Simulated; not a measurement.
# A breaking trace: apex to apex contact, between Cu (111) faces with pyramids, part 2 of 3

When does the contact break, and what does it conduct before?

DFT PBE, plane waves, PAW; relaxation of a junction, electrodes held but for their tips (the session's first sound run).

So far, conductance of the junction (G₀): step 3 (transmission between the leads, displacement 0 Å) 0.973; step 5 (displacement 0.3 Å) 0.919; step 7 (displacement 0.6 Å) 0.838.

## (8) Relaxing the junction, displacement 0.9 Å

This step: DFT PBE, plane waves, PAW; relaxation of a junction, electrodes held but for their tips.

The electrodes are moved to a displacement of 0.9 Å, starting from the last relaxed geometry, with the added length put in thirds behind each tip atom and into one gap between the tips; the free atoms then relax.

The cell differs from the one that the last finished run ended in (c 21.479 → 21.779 Å).

input.yaml reads:

```yaml
crystal:
  lattice:
    - [7.7003928471, 0.0, 0.0]
    - [3.8501964236, 6.6687358247, 0.0]
    - [0.0, 0.0, 21.7787417418]
  atoms:
    - { symbol: Cu, position: [0.722222222, 0.722222222, 0.0] }
    - { symbol: Cu, position: [0.722222222, 0.055555556, 0.0] }
    - { symbol: Cu, position: [0.722222222, 0.388888889, 0.0] }
    - { symbol: Cu, position: [0.055555556, 0.722222222, 0.0] }
    - { symbol: Cu, position: [0.055555556, 0.055555556, 0.0] }
    - { symbol: Cu, position: [0.055555556, 0.388888889, 0.0] }
    - { symbol: Cu, position: [0.388888889, 0.722222222, 0.0] }
    - { symbol: Cu, position: [0.388888889, 0.055555556, 0.0] }
[... 50 atom lines left out ...]
    - { symbol: Cu, position: [0.944444444, 0.277777778, 0.903769396] }
    - { symbol: Cu, position: [0.277777778, 0.611111111, 0.903769396] }
    - { symbol: Cu, position: [0.277777778, 0.944444444, 0.903769396] }
    - { symbol: Cu, position: [0.277777778, 0.277777778, 0.903769396] }
kpoints:
  mp_grid: { grid: [2, 2, 1] }
scf:
  occupations: { method: fermi_dirac, width: 0.1 }
hamiltonian:
  xc: pbe
relax:
  constraints:
    - { sites: [0, 1, 2, 3, 4, 5, 6, 7, 8, 9, 10, 11, 12, 13, 14, 15, 16, 17, 18, 19, 20, 21, 22, 23, 24, 25, 26, 35, 36, 37, 38, 39, 40, 41, 42, 43, 44, 45, 46, 47, 48, 49, 50, 51, 52, 53, 54, 55, 56, 57, 58, 59, 60, 61] }
  f_tol: 0.05
  max_steps: 45
```

Launch:

```sh
$ dft run input.yaml --threads 16 --pin off --max-ram 61440MiB --backend cuda --events-out ev --progress --plain --runs-dir out --max-vram 78GiB
```

Wall time 5.4 s (1 × NVIDIA GB200 with 16 threads of Arm Neoverse V2, shared host); peak memory 1.5 GiB; 12 s of CPU time.

Step by step:

| step | energy less that of the first step (eV) | largest force component (eV/Å) |
| --- | --- | --- |
| 1 | 0.0000 | 0.3375 |
| 2 | -0.0225 | 0.2756 |
| 3 | -0.0484 | 0.2112 |
| 4 | -0.0594 | 0.0190 |
| 5 | -0.0594 | 0.0189 |

The run keeps the 12 symmetry operations that it works with, so distortions that break them were not tested.

The atoms that moved most (Å):

| atom | dx | dy | dz | length |
| --- | --- | --- | --- | --- |
| Cu31 | 0.000 | 0.000 | -0.173 | 0.173 |
| Cu32 | 0.000 | 0.000 | 0.173 | 0.173 |
| Cu28 | -0.009 | -0.005 | -0.014 | 0.017 |
| Cu29 | 0.009 | -0.005 | -0.014 | 0.017 |
| Cu30 | 0.000 | 0.011 | -0.014 | 0.017 |
| Cu33 | 0.009 | 0.005 | 0.014 | 0.017 |
| Cu35 | 0.000 | -0.011 | 0.014 | 0.017 |
| Cu34 | -0.009 | 0.005 | 0.014 | 0.017 |

The largest force component on a free atom ends at 0.019 eV/Å, under the limit of 0.05. The apex atoms end 3.24 Å apart.

## (9) Transmission between the leads, displacement 0.9 Å

This step: DFT PBE, plane waves, PAW; transmission of a junction between electrodes.

input.yaml reads:

```yaml
crystal:
  lattice:
    - [7.7003928471, 0.0, 0.0]
    - [3.8501964236, 6.6687358247, 0.0]
    - [0.0, 0.0, 21.7787417418]
  atoms:
    - { symbol: Cu, position: [0.722222222, 0.722222222, -1.0e-10] }
    - { symbol: Cu, position: [0.722222222, 0.055555556, -1.0e-10] }
    - { symbol: Cu, position: [0.722222222, 0.388888889, -1.0e-10] }
    - { symbol: Cu, position: [0.055555556, 0.722222222, -1.0e-10] }
    - { symbol: Cu, position: [0.0555555557, 0.0555555557, -1.0e-10] }
    - { symbol: Cu, position: [0.0555555557, 0.3888888887, -1.0e-10] }
    - { symbol: Cu, position: [0.388888889, 0.722222222, -1.0e-10] }
    - { symbol: Cu, position: [0.3888888887, 0.0555555557, -1.0e-10] }
[... 50 atom lines left out ...]
    - { symbol: Cu, position: [0.944444444, 0.277777778, 0.9037693959] }
    - { symbol: Cu, position: [0.277777778, 0.611111111, 0.9037693959] }
    - { symbol: Cu, position: [0.277777778, 0.944444444, 0.9037693959] }
    - { symbol: Cu, position: [0.277777778, 0.277777778, 0.9037693959] }
kpoints:
  mp_grid: { grid: [4, 4, 1] }
scf:
  occupations: { method: fermi_dirac, width: 0.1 }
hamiltonian:
  xc: pbe
output:
  transmission:
    leads: [[53, 0]]
    e_range: [-0.42, 0.42]
    de: 0.035
    kmesh: [4, 4]
  write_potential: true
  write_density: true
  volumetric_format: npy
```

Wall time 48 s (1 × NVIDIA GB200 with 16 threads); peak memory 4.8 GiB; 4.3 min of CPU time.

The conductance is 0.667 G₀. The conductance is 0.80 times that of the last run that gave one. The lead's Hamiltonian steps by 30.3 meV, which the program calls too much for a lead. The largest term of the program's error estimate is 19 %, from band edges of the leads and from resonances.

## (10) Relaxing the junction, displacement 1.2 Å

This step: DFT PBE, plane waves, PAW; relaxation of a junction, electrodes held but for their tips.

The electrodes are moved to a displacement of 1.2 Å, starting from the last relaxed geometry, with the added length put in thirds behind each tip atom and into one gap between the tips; the free atoms then relax.

The cell differs from the one that the last finished run ended in (c 21.779 → 22.079 Å).

input.yaml reads:

```yaml
crystal:
  lattice:
    - [7.7003928471, 0.0, 0.0]
    - [3.8501964236, 6.6687358247, 0.0]
    - [0.0, 0.0, 22.0787417418]
  atoms:
    - { symbol: Cu, position: [0.722222222, 0.722222222, 0.0] }
    - { symbol: Cu, position: [0.722222222, 0.055555556, 0.0] }
    - { symbol: Cu, position: [0.722222222, 0.388888889, 0.0] }
    - { symbol: Cu, position: [0.055555556, 0.722222222, 0.0] }
    - { symbol: Cu, position: [0.055555556, 0.055555556, 0.0] }
    - { symbol: Cu, position: [0.055555556, 0.388888889, 0.0] }
    - { symbol: Cu, position: [0.388888889, 0.722222222, 0.0] }
    - { symbol: Cu, position: [0.388888889, 0.055555556, 0.0] }
[... 50 atom lines left out ...]
    - { symbol: Cu, position: [0.944444444, 0.277777778, 0.905076951] }
    - { symbol: Cu, position: [0.277777778, 0.611111111, 0.905076951] }
    - { symbol: Cu, position: [0.277777778, 0.944444444, 0.905076951] }
    - { symbol: Cu, position: [0.277777778, 0.277777778, 0.905076951] }
kpoints:
  mp_grid: { grid: [2, 2, 1] }
scf:
  occupations: { method: fermi_dirac, width: 0.1 }
hamiltonian:
  xc: pbe
relax:
  constraints:
    - { sites: [0, 1, 2, 3, 4, 5, 6, 7, 8, 9, 10, 11, 12, 13, 14, 15, 16, 17, 18, 19, 20, 21, 22, 23, 24, 25, 26, 35, 36, 37, 38, 39, 40, 41, 42, 43, 44, 45, 46, 47, 48, 49, 50, 51, 52, 53, 54, 55, 56, 57, 58, 59, 60, 61] }
  f_tol: 0.05
  max_steps: 45
```

Run time: 5.1 s. Hardware: 1 × NVIDIA GB200 with 16 threads; peak memory 1.5 GiB; 10 s of CPU time.

The largest force component on a free atom ends at 0.015 eV/Å, under the limit of 0.05. The apex atoms end 3.68 Å apart.

## (11) The open system, displacement 1.2 Å

This step: DFT PBE, plane waves, PAW; transmission of a junction between electrodes.

input.yaml reads:

```yaml
crystal:
  lattice:
    - [7.7003928471, 0.0, 0.0]
    - [3.8501964236, 6.6687358247, 0.0]
    - [0.0, 0.0, 22.0787417418]
  atoms:
    - { symbol: Cu, position: [0.722222222, 0.722222222, 0.0] }
    - { symbol: Cu, position: [0.722222222, 0.055555556, 0.0] }
    - { symbol: Cu, position: [0.722222222, 0.388888889, 0.0] }
    - { symbol: Cu, position: [0.055555556, 0.722222222, 0.0] }
    - { symbol: Cu, position: [0.0555555557, 0.0555555557, 0.0] }
    - { symbol: Cu, position: [0.0555555557, 0.3888888887, 0.0] }
    - { symbol: Cu, position: [0.388888889, 0.722222222, 0.0] }
    - { symbol: Cu, position: [0.3888888887, 0.0555555557, 0.0] }
[... 50 atom lines left out ...]
    - { symbol: Cu, position: [0.944444444, 0.277777778, 0.905076951] }
    - { symbol: Cu, position: [0.277777778, 0.611111111, 0.905076951] }
    - { symbol: Cu, position: [0.277777778, 0.944444444, 0.905076951] }
    - { symbol: Cu, position: [0.277777778, 0.277777778, 0.905076951] }
kpoints:
  mp_grid: { grid: [4, 4, 1] }
scf:
  occupations: { method: fermi_dirac, width: 0.1 }
hamiltonian:
  xc: pbe
output:
  transmission:
    leads: [[53, 0]]
    e_range: [-0.42, 0.42]
    de: 0.035
    kmesh: [4, 4]
  write_potential: true
  write_density: true
  volumetric_format: npy
```

Run time: 43 s. Hardware: 1 × NVIDIA GB200 with 16 threads; peak memory 4.9 GiB.

The conductance is 0.443 G₀. The conductance is 0.66 times that of the last run that gave one. The lead's Hamiltonian steps by 32.3 meV, which the program calls too much for a lead. The largest term of the program's error estimate is 20 %, from band edges of the leads and from resonances.

## (12) Relaxing the junction, displacement 1.5 Å

This step: DFT PBE, plane waves, PAW; relaxation of a junction, electrodes held but for their tips.

The electrodes are moved to a displacement of 1.5 Å, starting from the last relaxed geometry, with the added length put in thirds behind each tip atom and into one gap between the tips; the free atoms then relax.

The cell differs from the one that the last finished run ended in (c 22.079 → 22.379 Å).

input.yaml reads:

```yaml
crystal:
  lattice:
    - [7.7003928471, 0.0, 0.0]
    - [3.8501964236, 6.6687358247, 0.0]
    - [0.0, 0.0, 22.3787417418]
  atoms:
    - { symbol: Cu, position: [0.722222222, 0.722222222, 0.0] }
    - { symbol: Cu, position: [0.722222222, 0.055555556, 0.0] }
    - { symbol: Cu, position: [0.722222222, 0.388888889, 0.0] }
    - { symbol: Cu, position: [0.055555556, 0.722222222, 0.0] }
    - { symbol: Cu, position: [0.055555556, 0.055555556, 0.0] }
    - { symbol: Cu, position: [0.055555556, 0.388888889, 0.0] }
    - { symbol: Cu, position: [0.388888889, 0.722222222, 0.0] }
    - { symbol: Cu, position: [0.388888889, 0.055555556, 0.0] }
[... 50 atom lines left out ...]
    - { symbol: Cu, position: [0.944444444, 0.277777778, 0.906349449] }
    - { symbol: Cu, position: [0.277777778, 0.611111111, 0.906349449] }
    - { symbol: Cu, position: [0.277777778, 0.944444444, 0.906349449] }
    - { symbol: Cu, position: [0.277777778, 0.277777778, 0.906349449] }
kpoints:
  mp_grid: { grid: [2, 2, 1] }
scf:
  occupations: { method: fermi_dirac, width: 0.1 }
hamiltonian:
  xc: pbe
relax:
  constraints:
    - { sites: [0, 1, 2, 3, 4, 5, 6, 7, 8, 9, 10, 11, 12, 13, 14, 15, 16, 17, 18, 19, 20, 21, 22, 23, 24, 25, 26, 35, 36, 37, 38, 39, 40, 41, 42, 43, 44, 45, 46, 47, 48, 49, 50, 51, 52, 53, 54, 55, 56, 57, 58, 59, 60, 61] }
  f_tol: 0.05
  max_steps: 45
```

Run time: 3.7 s. Hardware: 1 × NVIDIA GB200 with 16 threads; peak memory 1.5 GiB.

The largest force component on a free atom ends at 0.007 eV/Å, under the limit of 0.05. The apex atoms end 4.06 Å apart.

## (13) The open system, displacement 1.5 Å

This step: DFT PBE, plane waves, PAW; transmission of a junction between electrodes.

input.yaml reads:

```yaml
crystal:
  lattice:
    - [7.7003928471, 0.0, 0.0]
    - [3.8501964236, 6.6687358247, 0.0]
    - [0.0, 0.0, 22.3787417418]
  atoms:
    - { symbol: Cu, position: [0.722222222, 0.722222222, 2.0e-10] }
    - { symbol: Cu, position: [0.722222222, 0.055555556, 2.0e-10] }
    - { symbol: Cu, position: [0.722222222, 0.388888889, 2.0e-10] }
    - { symbol: Cu, position: [0.055555556, 0.722222222, 2.0e-10] }
    - { symbol: Cu, position: [0.0555555557, 0.0555555557, 2.0e-10] }
    - { symbol: Cu, position: [0.0555555557, 0.3888888887, 2.0e-10] }
    - { symbol: Cu, position: [0.388888889, 0.722222222, 2.0e-10] }
    - { symbol: Cu, position: [0.3888888887, 0.0555555557, 2.0e-10] }
[... 50 atom lines left out ...]
    - { symbol: Cu, position: [0.944444444, 0.277777778, 0.9063494492] }
    - { symbol: Cu, position: [0.277777778, 0.611111111, 0.9063494492] }
    - { symbol: Cu, position: [0.277777778, 0.944444444, 0.9063494492] }
    - { symbol: Cu, position: [0.277777778, 0.277777778, 0.9063494492] }
kpoints:
  mp_grid: { grid: [4, 4, 1] }
scf:
  occupations: { method: fermi_dirac, width: 0.1 }
hamiltonian:
  xc: pbe
output:
  transmission:
    leads: [[53, 0]]
    e_range: [-0.42, 0.42]
    de: 0.035
    kmesh: [4, 4]
  write_potential: true
  write_density: true
  volumetric_format: npy
```

It took 39 s on 1 × NVIDIA GB200 with 16 threads; peak memory 4.9 GiB.

The transmission, one spin by energy, zero at the Fermi level:

energy (eV), transmission, one spin and a bar from the least value:
```
   -0.420      0.257 
   -0.385      0.273 ##
   -0.350      0.291 ####
   -0.315      0.313 #######
   -0.280      0.338 #########
   -0.245      0.371 #############
   -0.210      0.402 ################
   -0.175      0.449 #####################
   -0.140      0.526 ##############################
   -0.105      0.354 ###########
   -0.070      0.281 ###
   -0.035      0.263 #
    0.000      0.253 
    0.035      0.259 #
    0.070      0.288 ####
    0.105      0.275 ##
    0.140      0.283 ###
    0.175      0.291 ####
    0.210      0.297 #####
    0.245      0.305 ######
    0.280      0.310 ######
    0.315      0.319 #######
    0.350      0.327 ########
    0.385      0.334 #########
    0.420      0.340 ##########
```

The conductance is 0.268 G₀. The conductance is 0.61 times that of the last run that gave one. The lead's Hamiltonian steps by 33.5 meV, which the program calls too much for a lead. The largest term of the program's error estimate is 121 %, from the steps of its leads' Hamiltonians or their offsets.

## (14) Relaxation of the scattering region, displacement 1.9 Å

This step: DFT PBE, plane waves, PAW; relaxation of a junction, electrodes held but for their tips.

The electrodes are moved to a displacement of 1.9 Å, starting from the last relaxed geometry, with the added length put in thirds behind each tip atom and into one gap between the tips; the free atoms then relax.

The cell differs from the one that the last finished run ended in (c 22.379 → 22.779 Å).

input.yaml reads:

```yaml
crystal:
  lattice:
    - [7.7003928471, 0.0, 0.0]
    - [3.8501964236, 6.6687358247, 0.0]
    - [0.0, 0.0, 22.7787417418]
  atoms:
    - { symbol: Cu, position: [0.722222222, 0.722222222, 0.0] }
    - { symbol: Cu, position: [0.722222222, 0.055555556, 0.0] }
    - { symbol: Cu, position: [0.722222222, 0.388888889, 0.0] }
    - { symbol: Cu, position: [0.055555556, 0.722222222, 0.0] }
    - { symbol: Cu, position: [0.055555556, 0.055555556, 0.0] }
    - { symbol: Cu, position: [0.055555556, 0.388888889, 0.0] }
    - { symbol: Cu, position: [0.388888889, 0.722222222, 0.0] }
    - { symbol: Cu, position: [0.388888889, 0.055555556, 0.0] }
[... 50 atom lines left out ...]
    - { symbol: Cu, position: [0.944444444, 0.277777778, 0.907993975] }
    - { symbol: Cu, position: [0.277777778, 0.611111111, 0.907993975] }
    - { symbol: Cu, position: [0.277777778, 0.944444444, 0.907993975] }
    - { symbol: Cu, position: [0.277777778, 0.277777778, 0.907993975] }
kpoints:
  mp_grid: { grid: [2, 2, 1] }
scf:
  occupations: { method: fermi_dirac, width: 0.1 }
hamiltonian:
  xc: pbe
relax:
  constraints:
    - { sites: [0, 1, 2, 3, 4, 5, 6, 7, 8, 9, 10, 11, 12, 13, 14, 15, 16, 17, 18, 19, 20, 21, 22, 23, 24, 25, 26, 35, 36, 37, 38, 39, 40, 41, 42, 43, 44, 45, 46, 47, 48, 49, 50, 51, 52, 53, 54, 55, 56, 57, 58, 59, 60, 61] }
  f_tol: 0.05
  max_steps: 45
```

Wall time 3.7 s (1 × NVIDIA GB200 with 16 threads); peak memory 1.5 GiB; 8.4 s of CPU time.

The largest force component on a free atom ends at 0.041 eV/Å, under the limit of 0.05. The apex atoms end 4.49 Å apart.

## (15) Transmission between the leads, displacement 1.9 Å

This step: DFT PBE, plane waves, PAW; transmission of a junction between electrodes.

input.yaml reads:

```yaml
crystal:
  lattice:
    - [7.7003928471, 0.0, 0.0]
    - [3.8501964236, 6.6687358247, 0.0]
    - [0.0, 0.0, 22.7787417418]
  atoms:
    - { symbol: Cu, position: [0.722222222, 0.722222222, 0.0] }
    - { symbol: Cu, position: [0.722222222, 0.055555556, 0.0] }
    - { symbol: Cu, position: [0.722222222, 0.388888889, 0.0] }
    - { symbol: Cu, position: [0.055555556, 0.722222222, 0.0] }
    - { symbol: Cu, position: [0.0555555557, 0.0555555557, 0.0] }
    - { symbol: Cu, position: [0.0555555557, 0.3888888887, 0.0] }
    - { symbol: Cu, position: [0.388888889, 0.722222222, 0.0] }
    - { symbol: Cu, position: [0.3888888887, 0.0555555557, 0.0] }
[... 50 atom lines left out ...]
    - { symbol: Cu, position: [0.944444444, 0.277777778, 0.907993975] }
    - { symbol: Cu, position: [0.277777778, 0.611111111, 0.907993975] }
    - { symbol: Cu, position: [0.277777778, 0.944444444, 0.907993975] }
    - { symbol: Cu, position: [0.277777778, 0.277777778, 0.907993975] }
kpoints:
  mp_grid: { grid: [4, 4, 1] }
scf:
  occupations: { method: fermi_dirac, width: 0.1 }
hamiltonian:
  xc: pbe
output:
  transmission:
    leads: [[53, 0]]
    e_range: [-0.42, 0.42]
    de: 0.035
    kmesh: [4, 4]
  write_potential: true
  write_density: true
  volumetric_format: npy
```

It took 35 s on 1 × NVIDIA GB200 with 16 threads; peak memory 4.9 GiB; 3.7 min of CPU time.

Table of transmission, one spin by energy, zero at the Fermi level:

| energy (eV) | transmission, one spin |
| --- | --- |
| -0.420 | 0.118 |
| -0.385 | 0.127 |
| -0.350 | 0.137 |
| -0.315 | 0.150 |
| -0.280 | 0.166 |
| -0.245 | 0.187 |
| -0.210 | 0.209 |
| -0.175 | 0.247 |
| -0.140 | 0.335 |
| -0.105 | 0.168 |
| -0.070 | 0.134 |
| -0.035 | 0.126 |
| 0.000 | 0.123 |
| 0.035 | 0.127 |
| 0.070 | 0.144 |
| 0.105 | 0.137 |
| 0.140 | 0.143 |
| 0.175 | 0.149 |
| 0.210 | 0.153 |
| 0.245 | 0.159 |
| 0.280 | 0.163 |
| 0.315 | 0.169 |
| 0.350 | 0.174 |
| 0.385 | 0.179 |
| 0.420 | 0.184 |

The conductance is 0.131 G₀. The conductance is 0.49 times that of the last run that gave one. The lead's Hamiltonian steps by 34.3 meV, which the program calls too much for a lead. The largest term of the program's error estimate is 36 %, from the steps of its leads' Hamiltonians or their offsets.

## (16) Relaxation of the scattering region, displacement 2.4 Å

This step: DFT PBE, plane waves, PAW; relaxation of a junction, electrodes held but for their tips.

The electrodes are moved to a displacement of 2.4 Å, starting from the last relaxed geometry, with the added length put in thirds behind each tip atom and into one gap between the tips; the free atoms then relax.

The cell differs from the one that the last finished run ended in (c 22.779 → 23.279 Å).

input.yaml reads:

```yaml
crystal:
  lattice:
    - [7.7003928471, 0.0, 0.0]
    - [3.8501964236, 6.6687358247, 0.0]
    - [0.0, 0.0, 23.2787417418]
  atoms:
    - { symbol: Cu, position: [0.722222222, 0.722222222, 0.0] }
    - { symbol: Cu, position: [0.722222222, 0.055555556, 0.0] }
    - { symbol: Cu, position: [0.722222222, 0.388888889, 0.0] }
    - { symbol: Cu, position: [0.055555556, 0.722222222, 0.0] }
    - { symbol: Cu, position: [0.055555556, 0.055555556, 0.0] }
    - { symbol: Cu, position: [0.055555556, 0.388888889, 0.0] }
    - { symbol: Cu, position: [0.388888889, 0.722222222, 0.0] }
    - { symbol: Cu, position: [0.388888889, 0.055555556, 0.0] }
[... 50 atom lines left out ...]
    - { symbol: Cu, position: [0.944444444, 0.277777778, 0.909970156] }
    - { symbol: Cu, position: [0.277777778, 0.611111111, 0.909970156] }
    - { symbol: Cu, position: [0.277777778, 0.944444444, 0.909970156] }
    - { symbol: Cu, position: [0.277777778, 0.277777778, 0.909970156] }
kpoints:
  mp_grid: { grid: [2, 2, 1] }
scf:
  occupations: { method: fermi_dirac, width: 0.1 }
hamiltonian:
  xc: pbe
relax:
  constraints:
    - { sites: [0, 1, 2, 3, 4, 5, 6, 7, 8, 9, 10, 11, 12, 13, 14, 15, 16, 17, 18, 19, 20, 21, 22, 23, 24, 25, 26, 35, 36, 37, 38, 39, 40, 41, 42, 43, 44, 45, 46, 47, 48, 49, 50, 51, 52, 53, 54, 55, 56, 57, 58, 59, 60, 61] }
  f_tol: 0.05
  max_steps: 45
```

The job ended after 4.4 s (1 × NVIDIA GB200 with 16 threads; peak memory 1.6 GiB).

The largest force component on a free atom ends at 0.014 eV/Å, under the limit of 0.05. The apex atoms end 5.03 Å apart.

(Part 2 of 3 ends here.)

[Logs are printed without paths, hosts, clocks, repeated set-up lines and the standing remarks that a program may print on its own settings, such as how far it seeks lower states.]

[Hosts, paths, dates, database ids (printed as entryN), source tags and the programs' standing remarks are cut or masked in the printed files.]
